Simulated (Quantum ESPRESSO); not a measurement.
# Magnetic state of two Cr on Al sites of AlN, 3.11 Å apart from several starts, part 2 of 2

Aim: find out which collinear order of two Cr on Al sites of AlN, 3.11 Å apart costs least.

Quantum ESPRESSO 7.5; PBE with U = 3.5 eV on Cr d (ortho-atomic projectors); plane waves with GBRV 1.5 PBE potentials, no spin-orbit coupling.

So far, absolute magnetization (μB): step 2 (run 1 (ferro ++)) 6.99.

## Step 3: Start 2: antiferro +−

pw.in reads:

```
&CONTROL
  calculation = 'scf'
  prefix = 'pwscf'
  outdir = './tmp'
  pseudo_dir = './pseudo'
  disk_io = 'nowf'
/
&SYSTEM
  ibrav = 0
  celldm(1) = 8
  nat = 16
  ntyp = 4
  ecutwfc = 40
  ecutrho = 280
  nbnd = 60
  occupations = 'smearing'
  smearing = 'fd'
  degauss = 0.00367493
  nspin = 2
  starting_magnetization(1) = 0.2857
  starting_magnetization(2) = 0
  starting_magnetization(3) = 0
  starting_magnetization(4) = -0.2857
/
&ELECTRONS
  conv_thr = 3.2d-08
  electron_maxstep = 150
  mixing_beta = 0.3
/
ATOMIC_SPECIES
Cr1    51.9961 cr_pbe_v1.5.uspp.F.UPF
Al     26.9815 al_pbe_v1.uspp.F.UPF
N      14.0070 n_pbe_v1.2.uspp.F.UPF
Cr2    51.9961 cr_pbe_v1.5.uspp.F.UPF
CELL_PARAMETERS alat
   1.4702069249588    0.0000000000000    0.0000000000000
  -0.7351034624794    1.2732365191053    0.0000000000000
   0.0000000000000    0.0000000000000    1.1768269441107
ATOMIC_POSITIONS crystal
Cr1     0.1666666700    0.3333333300    0.0000000000
Al      0.3333333300    0.1666666700    0.5000000000
N       0.1666666700    0.3333333300    0.3820000000
N       0.3333333300    0.1666666700    0.8820000000
Cr2     0.1666666700    0.8333333300    0.0000000000
Al      0.3333333300    0.6666666700    0.5000000000
N       0.1666666700    0.8333333300    0.3820000000
N       0.3333333300    0.6666666700    0.8820000000
Al      0.6666666700    0.3333333300    0.0000000000
Al      0.8333333300    0.1666666700    0.5000000000
N       0.6666666700    0.3333333300    0.3820000000
N       0.8333333300    0.1666666700    0.8820000000
Al      0.6666666700    0.8333333300    0.0000000000
Al      0.8333333300    0.6666666700    0.5000000000
N       0.6666666700    0.8333333300    0.3820000000
N       0.8333333300    0.6666666700    0.8820000000
K_POINTS automatic
5 5 5 0 0 0
HUBBARD {ortho-atomic}
U Cr1-3d 3.5000
U Cr2-3d 3.5000
```

The run is started by

```
$ OMP_NUM_THREADS=1 mpirun -n 4 pw.x -nk 4 -in pw.in > pw.out
```

Log:

```text
[banner, memory and clock lines left out]
Program PWSCF v.7.5 starts

     Message from routine setup:
     using ibrav=0 with symmetry is DISCOURAGED, use correct ibrav instead

     bravais-lattice index     =            0
     lattice parameter (alat)  =       8.0000  a.u.
     unit-cell volume          =    1127.8987 (a.u.)^3
     number of atoms/cell      =           16
     number of atomic types    =            4
     number of electrons       =        86.00
     number of Kohn-Sham states=           60
     kinetic-energy cutoff     =      40.0000  Ry
     charge density cutoff     =     280.0000  Ry
     scf convergence threshold =      3.2E-08
     mixing beta               =       0.3000
     number of iterations used =            8  plain     mixing
     Exchange-correlation=  SLA  PW   PBX  PBC
                           (   1   4   3   4   0   0   0)
     Hubbard projectors: ortho-atomic
     Hubbard parameters of DFT+U (Dudarev formulation) in eV:
     U(Cr1-3d) =  3.5000
     U(Cr2-3d) =  3.5000

     Internal variables: lda_plus_u =T, lda_plus_u_kind = 0

     Internal variables: orbital_resolved =F, hub_pot_fix =F, apply_U = F

     celldm(1)=   8.000000  celldm(2)=   0.000000  celldm(3)=   0.000000
     celldm(4)=   0.000000  celldm(5)=   0.000000  celldm(6)=   0.000000

     crystal axes: (cart. coord. in units of alat)
               a(1) = (   1.470207   0.000000   0.000000 )
               a(2) = (  -0.735103   1.273237   0.000000 )
               a(3) = (   0.000000   0.000000   1.176827 )

     reciprocal axes: (cart. coord. in units 2 pi/alat)
               b(1) = (  0.680176  0.392700 -0.000000 )
               b(2) = (  0.000000  0.785400  0.000000 )
               b(3) = (  0.000000 -0.000000  0.849743 )

     PseudoPot. # 1 for Cr read from file:
     cr_pbe_v1.5.uspp.F.UPF
     Pseudo is Ultrasoft + core correction, Zval = 14.0

     PseudoPot. # 2 for Al read from file:
     al_pbe_v1.uspp.F.UPF
     Pseudo is Ultrasoft + core correction, Zval =  3.0

     PseudoPot. # 3 for N  read from file:
     n_pbe_v1.2.uspp.F.UPF
     Pseudo is Ultrasoft + core correction, Zval =  5.0

     PseudoPot. # 4 for Cr read from file:
     cr_pbe_v1.5.uspp.F.UPF
     Pseudo is Ultrasoft + core correction, Zval = 14.0

     atomic species   valence    mass     pseudopotential
     Cr1              14.00    51.99610     Cr( 1.00)
     Al                3.00    26.98150     Al( 1.00)
     N                 5.00    14.00700     N ( 1.00)
     Cr2              14.00    51.99610     Cr( 1.00)

     Starting magnetic structure
     atomic species   magnetization
     Cr1             0.286
     Al              0.000
     N               0.000
     Cr2            -0.286

      2 Sym. Ops. (no inversion) found ( 1 have fractional translation)

   Cartesian axes

     site n.     atom                  positions (alat units)
         1        Cr1    tau(   1) = (   0.0000000   0.4244122   0.0000000  )
         2        Al     tau(   2) = (   0.3675517   0.2122061   0.5884135  )
         3        N      tau(   3) = (   0.0000000   0.4244122   0.4495479  )
         4        N      tau(   4) = (   0.3675517   0.2122061   1.0379614  )
         5        Cr2    tau(   5) = (  -0.3675517   1.0610304   0.0000000  )
         6        Al     tau(   6) = (  -0.0000000   0.8488244   0.5884135  )
         7        N      tau(   7) = (  -0.3675517   1.0610304   0.4495479  )
         8        N      tau(   8) = (  -0.0000000   0.8488244   1.0379614  )
         9        Al     tau(   9) = (   0.7351035   0.4244122   0.0000000  )
        10        Al     tau(  10) = (   1.1026552   0.2122061   0.5884135  )
        11        N      tau(  11) = (   0.7351035   0.4244122   0.4495479  )
        12        N      tau(  12) = (   1.1026552   0.2122061   1.0379614  )
        13        Al     tau(  13) = (   0.3675517   1.0610304   0.0000000  )
        14        Al     tau(  14) = (   0.7351035   0.8488244   0.5884135  )
        15        N      tau(  15) = (   0.3675517   1.0610304   0.4495479  )
        16        N      tau(  16) = (   0.7351035   0.8488244   1.0379614  )

     number of k points=    39  Fermi-Dirac smearing, width (Ry)=  0.0037
                       cart. coord. in units 2pi/alat
        k(    1) = (   0.0000000   0.0000000   0.0000000), wk =   0.0080000
        k(    2) = (   0.0000000   0.0000000   0.1699485), wk =   0.0160000
        k(    3) = (   0.0000000   0.0000000   0.3398970), wk =   0.0160000
        k(    4) = (   0.0000000   0.1570800   0.0000000), wk =   0.0320000
        k(    5) = (   0.0000000   0.1570800   0.1699485), wk =   0.0320000
        [... 34 further k-points ...]

     Dense  grid:    89175 G-vectors     FFT dimensions: (  64,  64,  54)

     Smooth grid:    38515 G-vectors     FFT dimensions: (  48,  48,  40)

     Check: negative core charge=   -0.000002
     Generating pointlists ...
     new r_m :   0.1842 (alat units)  1.4736 (a.u.) for type    1
     new r_m :   0.1842 (alat units)  1.4736 (a.u.) for type    2
     new r_m :   0.1842 (alat units)  1.4736 (a.u.) for type    3
     new r_m :   0.1842 (alat units)  1.4736 (a.u.) for type    4

     Initial potential from superposition of free atoms

     starting charge      83.9851, renormalised to      86.0000

     negative rho (up, down):  8.522E-04 8.522E-04

     STARTING HUBBARD OCCUPATIONS:

     =================== HUBBARD OCCUPATIONS ===================
     ------------------------ ATOM    1 ------------------------
     Tr[ns(  1)] (up, down, total) =   3.40000  0.00000  3.40000
     Atomic magnetic moment for atom   1 =   3.40000
     [... lines left out ...]
     ------------------------ ATOM    5 ------------------------
     Tr[ns(  5)] (up, down, total) =   0.00000  3.40000  3.40000
     Atomic magnetic moment for atom   5 =  -3.40000
     [... lines left out ...]
     Number of occupied Hubbard levels =    6.8000

     Atomic wfc used for Hubbard projectors are orthogonalized

     Starting wfcs are   76 randomized atomic wfcs

     Self-consistent Calculation

     iteration #  1     ecut=    40.00 Ry     beta= 0.30
     Davidson diagonalization with overlap
     ethr =  1.00E-02,  avg # of iterations =  3.3

     =================== HUBBARD OCCUPATIONS ===================
     ------------------------ ATOM    1 ------------------------
     Tr[ns(  1)] (up, down, total) =   3.43173  0.44296  3.87469
     Atomic magnetic moment for atom   1 =   2.98876
     [... lines left out ...]
     ------------------------ ATOM    5 ------------------------
     Tr[ns(  5)] (up, down, total) =   0.44299  3.43118  3.87417
     Atomic magnetic moment for atom   5 =  -2.98819
     [... lines left out ...]
     Number of occupied Hubbard levels =    7.7489

     negative rho (up, down):  1.453E-03 1.453E-03

     total energy              =    -552.54923298 Ry
     estimated scf accuracy    <       3.91030617 Ry

     total magnetization       =     0.00 Bohr mag/cell
     absolute magnetization    =     6.35 Bohr mag/cell

     iteration #  2     ecut=    40.00 Ry     beta= 0.30
     Davidson diagonalization with overlap
     ethr =  4.55E-03,  avg # of iterations =  2.0

     negative rho (up, down):  2.170E-03 2.170E-03

     total energy              =    -553.03170777 Ry
     estimated scf accuracy    <       0.42945253 Ry

     total magnetization       =    -0.00 Bohr mag/cell
     absolute magnetization    =     6.57 Bohr mag/cell

     [... further iterations left out ...]

     iteration # 16     ecut=    40.00 Ry     beta= 0.30
     Davidson diagonalization with overlap
     ethr =  1.62E-10,  avg # of iterations =  2.0

     negative rho (up, down):  3.660E-03 3.660E-03

     total energy              =    -553.14053032 Ry
     estimated scf accuracy    <       0.00000003 Ry

     total magnetization       =    -0.00 Bohr mag/cell
     absolute magnetization    =     5.90 Bohr mag/cell

     iteration # 17     ecut=    40.00 Ry     beta= 0.30
     Davidson diagonalization with overlap
     ethr =  3.74E-11,  avg # of iterations =  2.0

     negative rho (up, down):  3.660E-03 3.660E-03

     Magnetic moment per site  (integrated on atomic sphere of radius R)
     atom   1 (R=0.184)  charge= 10.7123  magn=  2.1285
     atom   2 (R=0.184)  charge=  0.4652  magn=  0.0000
     atom   3 (R=0.184)  charge=  4.1778  magn= -0.0178
     atom   4 (R=0.184)  charge=  4.1786  magn= -0.0000
     atom   5 (R=0.184)  charge= 10.7123  magn= -2.1285
     atom   6 (R=0.184)  charge=  0.4652  magn=  0.0000
     atom   7 (R=0.184)  charge=  4.1778  magn=  0.0178
     atom   8 (R=0.184)  charge=  4.1786  magn= -0.0000
     atom   9 (R=0.184)  charge=  0.4643  magn=  0.0000
     atom  10 (R=0.184)  charge=  0.4630  magn=  0.0039
     atom  11 (R=0.184)  charge=  4.1804  magn= -0.0000
     atom  12 (R=0.184)  charge=  4.1792  magn= -0.0184
     atom  13 (R=0.184)  charge=  0.4643  magn=  0.0000
     atom  14 (R=0.184)  charge=  0.4630  magn= -0.0039
     atom  15 (R=0.184)  charge=  4.1804  magn= -0.0000
     atom  16 (R=0.184)  charge=  4.1792  magn=  0.0184

     End of self-consistent calculation

     =================== HUBBARD OCCUPATIONS ===================
     ------------------------ ATOM    1 ------------------------
     Tr[ns(  1)] (up, down, total) =   3.48277  0.80733  4.29009
     Atomic magnetic moment for atom   1 =   2.67544
     [... lines left out ...]
     ------------------------ ATOM    5 ------------------------
     Tr[ns(  5)] (up, down, total) =   0.80733  3.48276  4.29009
     Atomic magnetic moment for atom   5 =  -2.67543
     [... lines left out ...]
     Number of occupied Hubbard levels =    8.5802

     [... lines left out ...]
     the Fermi energy is    10.7106 ev

!    total energy              =    -553.14053041 Ry
     estimated scf accuracy    <       0.00000001 Ry
     smearing contrib. (-TS)   =      -0.00002607 Ry
     internal energy E=F+TS    =    -553.14050434 Ry

     The total energy is F=E-TS. E is the sum of the following terms:
     one-electron contribution =    -282.93821333 Ry
     hartree contribution      =     188.62537664 Ry
     xc contribution           =    -115.54026346 Ry
     ewald contribution        =    -343.60096761 Ry
     Hubbard energy            =       0.31356342 Ry

     total magnetization       =     0.00 Bohr mag/cell
     absolute magnetization    =     5.90 Bohr mag/cell

     convergence has been achieved in  17 iterations
```

The job ended after 3.3 min (4 MPI ranks of Intel Xeon at 2.70GHz, shared host; peak memory 1.2 GiB; 13 min of CPU time).

Spin moment in the atom's sphere by atom:

```csv
atom,spin moment in the atom's sphere (μB)
Cr1,2.13
Al2,0.00
N3,-0.02
N4,0.00
Cr5,-2.13
Al6,0.00
N7,0.02
N8,0.00
Al9,0.00
Al10,0.00
N11,0.00
N12,-0.02
Al13,0.00
Al14,0.00
N15,0.00
N16,0.02
```

Read from the output:

| Item | Value |
| --- | --- |
| smearing term TS | 3.55e-4 eV |
| magnetization | 0 μB |
| absolute magnetization | 5.903 μB |
| final state | antiferromagnetic |

Spin density in the ac plane at fractional y = 0.333, with atoms of Cr and N and Al within 0.2 Å of it.

Values in e/Å³, 7 rows by 16 columns, each cell a mean:
```
 0.1  0.5  1.3  1.4  0.5  0.0  0.0  0.0  0.0  0.0  0.0  0.0  0.0  0.0  0.0  0.0
 0.0  0.0  0.0  0.0  0.0  0.0  0.0  0.0  0.0  0.0  0.0  0.0  0.0  0.0  0.0  0.0
 0.0  0.0  0.0  0.0  0.0  0.0  0.0  0.0  0.0  0.0  0.0  0.0  0.0  0.0  0.0  0.0
 0.0  0.0  0.0  0.0  0.0  0.0  0.0  0.0  0.0  0.0  0.0  0.0  0.0  0.0  0.0  0.0
 0.0  0.0 -0.1  0.0  0.0  0.0  0.0  0.0  0.0  0.0  0.0  0.0  0.0  0.0  0.0  0.0
 0.0  0.1  0.0  0.1  0.1  0.0  0.0  0.0  0.0  0.0  0.0  0.0  0.0  0.0  0.0  0.0
 0.2  0.8  1.9  1.9  0.5  0.1  0.0  0.0  0.0  0.0  0.0  0.0  0.0  0.0  0.0  0.0
```
Columns run along a (6.2 Å), rows up along c (5.0 Å). Atoms in or near the plane, at fractional coordinates: Cr at (0.17, 0.00), N at (0.17, 0.38), Al at (0.67, 0.00), N at (0.67, 0.38).

Valence density in the ac plane at fractional y = 0.333, with atoms of Cr and N and Al within 0.2 Å of it. It is the smooth field of the valence electrons, not physical close to the nuclei.

Values in units of 1e0 e/Å³, 7 rows by 16 columns, each cell a mean:
```
0.5 2.3 7.7 7.2 1.8 0.5 0.5 0.5 0.4 0.2 0.1 0.1 0.2 0.4 0.5 0.5
0.2 0.2 0.2 0.2 0.2 0.2 0.3 0.3 0.2 0.1 0.1 0.1 0.2 0.2 0.3 0.3
0.2 0.2 0.2 0.2 0.2 0.2 0.1 0.1 0.2 0.2 0.2 0.2 0.2 0.2 0.1 0.1
0.4 1.1 2.0 1.9 1.0 0.4 0.2 0.2 0.4 1.1 2.1 2.0 1.0 0.4 0.2 0.2
0.5 1.6 3.0 2.9 1.3 0.4 0.2 0.2 0.5 1.6 3.0 2.9 1.3 0.4 0.2 0.2
0.2 0.6 1.2 1.1 0.5 0.2 0.1 0.1 0.2 0.4 0.8 0.7 0.4 0.2 0.1 0.1
0.5 3.8 9.7 9.5 2.6 0.3 0.2 0.2 0.2 0.1 0.3 0.3 0.1 0.2 0.2 0.2
```
Columns run along a (6.2 Å), rows up along c (5.0 Å). Atoms in or near the plane, at fractional coordinates: Cr at (0.17, 0.00), N at (0.17, 0.38), Al at (0.67, 0.00), N at (0.67, 0.38).

## Step 4: The states side by side

An order is kept where moments of 0.15 μB or more survive with the typed signs; meshes match where a doubled cell samples the same k points as the first cell.

Orders:

```csv
start,final state,typed order kept,energy over the lowest (meV a seeded atom),largest site moment (μB),net moment (μB a cell of the first run),mesh matched,CPU time (s)
ferro ++,ferromagnetic,yes,0,2.355,6,yes,895.7
antiferro +-,antiferromagnetic,yes,141.5,2.128,0,yes,790.2
```

## Step 5: Fillings of the first corrected shells

```csv
start,type,spin,occupation numbers
ferro ++,Cr,up,0.418 0.592 0.712 0.972 0.978
ferro ++,Cr,down,0.063 0.066 0.159 0.170 0.184
ferro ++,Cr,up,0.418 0.592 0.712 0.972 0.978
ferro ++,Cr,down,0.063 0.066 0.159 0.170 0.184
antiferro +-,Cr1,up,0.310 0.319 0.893 0.979 0.982
antiferro +-,Cr1,down,0.069 0.090 0.205 0.211 0.233
antiferro +-,Cr2,up,0.069 0.090 0.205 0.211 0.233
antiferro +-,Cr2,down,0.310 0.319 0.893 0.979 0.982
```

## Step 6: Summary of results

```
moments, largest by run                         : 2.35, 2.13 μB
spread of the energies of the runs with moments : 142 meV a seeded atom
```

What this shows: Under a U these runs seem to end in unlike orbital states: the fillings of their corrected shells differ, or their energies lie too far apart for exchange alone. The differences are then no exchange energies, and the ranking says little of the magnetic order. Seeding all runs from one set of occupation matrices is the usual remedy. The cell was built by rule and the atoms were not relaxed, which can move these energies.

[Logs and program files are shortened in this print: banners, set-up blocks, solver, clock and traceback lines can be left out without a mark of their own.]

[Logs are printed without paths, hosts, clocks, repeated set-up lines and the standing remarks that a program may print on its own settings, such as how far it seeks lower states.]

[Hosts, paths, dates, database ids (printed as entryN), source tags and the programs' standing remarks are cut or masked in the printed files.]

[Where a cell is said to come from a database of computed structures, the database is the Materials Project.]
